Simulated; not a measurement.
# 3-layer black phosphorene (AB) in a perpendicular field

Wanted: the out-of-plane response of the 3-layer black phosphorene (AB). A positive field points along +c.

Main program and level: unnamed code; plane-wave DFT, PBE-D3(BJ), built-in PAW.

## Step 1: The structure

The cell holds 12 atoms: 12 P. Cell: a = 4.620 Å, b = 3.300 Å, c = 57.220 Å, α = 90.0°, β = 90.0°, γ = 90.0°. Regions: layer 1: black phosphorene, 4 atoms (4 P); layer 2: black phosphorene, 4 atoms (4 P); layer 3: black phosphorene, 4 atoms (4 P). Vacuum lies along c.

## Step 2: Relaxation

The starting cell is a guess, so the in-plane lattice and the atoms are relaxed first, with the slab cut off from its images along the normal.

Contents of input.yaml:

```yaml
crystal:
  lattice:
    - [4.62, 0.0, 0.0]
    - [0.0, 3.3, 0.0]
    - [0.0, 0.0, 57.220000002]
  atoms:
    - { symbol: P, position: [0.09, 0.0, 0.385354771] }
    - { symbol: P, position: [0.41, 0.5, 0.3871024117] }
    - { symbol: P, position: [0.91, 0.0, 0.4245019224] }
    - { symbol: P, position: [0.59, 0.5, 0.4227542817] }
    - { symbol: P, position: [0.09, 0.5, 0.4804264243] }
    - { symbol: P, position: [0.41, 0.0, 0.482174065] }
    - { symbol: P, position: [0.91, 0.5, 0.5195735757] }
    - { symbol: P, position: [0.59, 0.0, 0.517825935] }
    - { symbol: P, position: [0.09, 0.0, 0.5754980776] }
    - { symbol: P, position: [0.41, 0.5, 0.5772457183] }
    - { symbol: P, position: [0.91, 0.0, 0.614645229] }
    - { symbol: P, position: [0.59, 0.5, 0.6128975883] }
  periodic: [true, true, false]
kpoints:
  mp_grid: { grid: [8, 10, 1] }
hamiltonian:
  xc: pbe
  dispersion: d3bj
scf:
  occupations: { method: fermi_dirac, width: 0.05 }
  convergence: { dr2_threshold: 1.0e-09 }
relax:
  f_tol: 0.004
  max_steps: 90
  cell: {}
output:
  write_potential: true
  write_density: true
  volumetric_format: npy
```

Started as:

```sh
$ dft run input.yaml --threads 4 --pin off --max-ram 8192MiB --backend cpu --events-out ev --progress --plain --runs-dir out
```

Then come: atoms held, field 0, start network; atoms held, field 0.05 V/Å; atoms held, field -0.05 V/Å; single point, field 0.1 V/Å; atoms held, field -0.1 V/Å; single point, field 0.2 V/Å; single point, field -0.2 V/Å; single point, field 0.3 V/Å; single point, field -0.3 V/Å; atoms held, field 0.4 V/Å; single point, field -0.4 V/Å; response, atoms held. Settings of the main run: cutoff 420 eV, 10×14×1 k-mesh, smearing width 0.02585 eV, 3 layers, stack 3-layer black phosphorene (AB), PAW set soft 2.

Q: Predict the work function, upper face.

In the vacuum the potential turns flat, and its height over the Fermi level, 4.40 eV, is the work function of the face beside that plateau. The induced dipole equals that of a perfect conductor 14.40 Å thick, while the outer atoms lie 12.34 Å apart. There is no gap over 0.03 eV, with or without the field.

- gap without field: none
- work function, upper face: 4.40 eV
- equivalent conductor thickness, atoms held: 14.4 Å

Measured cost of this study's runs, whether or not they are used above (PBE-D3(BJ), P, 12 atoms, cutoff 420 eV), all on 4 threads of Intel Xeon at 2.50GHz (Skylake/Cascade Lake), shared host:

| run | k-mesh | runs | wall time |
| --- | --- | --- | --- |
| cell relaxation | 8×10×1 | 1 | 9.2 min |
| SCF, bands and DOS | 10×14×1 | 1 | 2.9 min |
| SCF and bands | 10×14×1 | 10 | 2.8 to 3.6 min each |

[Logs are printed without paths, hosts, clocks, repeated set-up lines and the standing remarks that a program may print on its own settings, such as how far it seeks lower states.]

[Hosts, paths, dates, database ids (printed as entryN), source tags and the programs' standing remarks are cut or masked in the printed files.]

[Maps of the electrostatic potential energy from the program leave out the sawtooth potential of an applied field or a dipole correction, so their vacuum need not be flat; planar profiles and work functions include it.]
